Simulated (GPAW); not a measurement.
Entries from a set of simulations; values are calculated unless marked as measured.

Ballistic transport through a Pb chain with CO on top of one atom, from relaxation to T(E). The cell holds 15 atoms: 13 Pb, 1 C and 1 O. Cell: a = 9.000 Å, b = 9.000 Å, c = 37.700 Å, α = 90.0°, β = 90.0°, γ = 90.0°. Regions: left lead, 6 atoms (6 Pb); channel, 3 atoms (1 Pb, 1 C and 1 O); right lead, 6 atoms (6 Pb). Vacuum lies along a and b. The structure is stacked along c, and the current runs across the ab planes. The calculation used GPAW LCAO, PAW setups; Landauer transmission from Green's functions with principal layers (ASE), zero bias (and 2 further levels or steps) in GPAW 26.7.0, with DZP basis, PBE, grid spacing 0.18 Å, smearing width 0.1 eV, energies (-2, 2, 0.025) eV, broadening 0.0001 eV, 1×1×2 SCF mesh, 13 k-points along the leads, period 8.7 Å, temperature 300 K, bias (0.1, 0.2, 0.5, 1, 1.5, 2) V in one of its runs. The conductance is 2.19 G₀. The transmission at the Fermi level, mean of the spins is 2.19. The thermopower is -2.16 μV/K. It took 7 runs, 24 min in all on 1 thread of Intel Xeon Platinum 8488C (Sapphire Rapids), shared host (the runs of this entry). In the dzp basis the junction conducts 2.19 G₀ at 300 K, with T = 2.19 a spin at the Fermi level; the sz basis reaches that conductance within 10 %. Relaxation moved atoms by up to 0.67 Å and took the conductance from 2.04 to 2.19 G₀, as a ratio a larger change than the step from dzp to the minimal basis. The leads kept an estimated spacing and the cell its length, so the junction may be under some tension or compression. The geometry comes from the orbital basis, which tends to overbind, and kept the symmetry of the start, so a structure of lower symmetry may lie lower. Spin-orbit coupling is left out, which matters for the heavy atoms here. The currents use the zero-bias T(E) throughout, which holds only while the bias is small against the distance to the nearest feature.

[Hosts, paths, dates, database ids (printed as entryN), source tags and the programs' standing remarks are cut or masked in the printed files.]
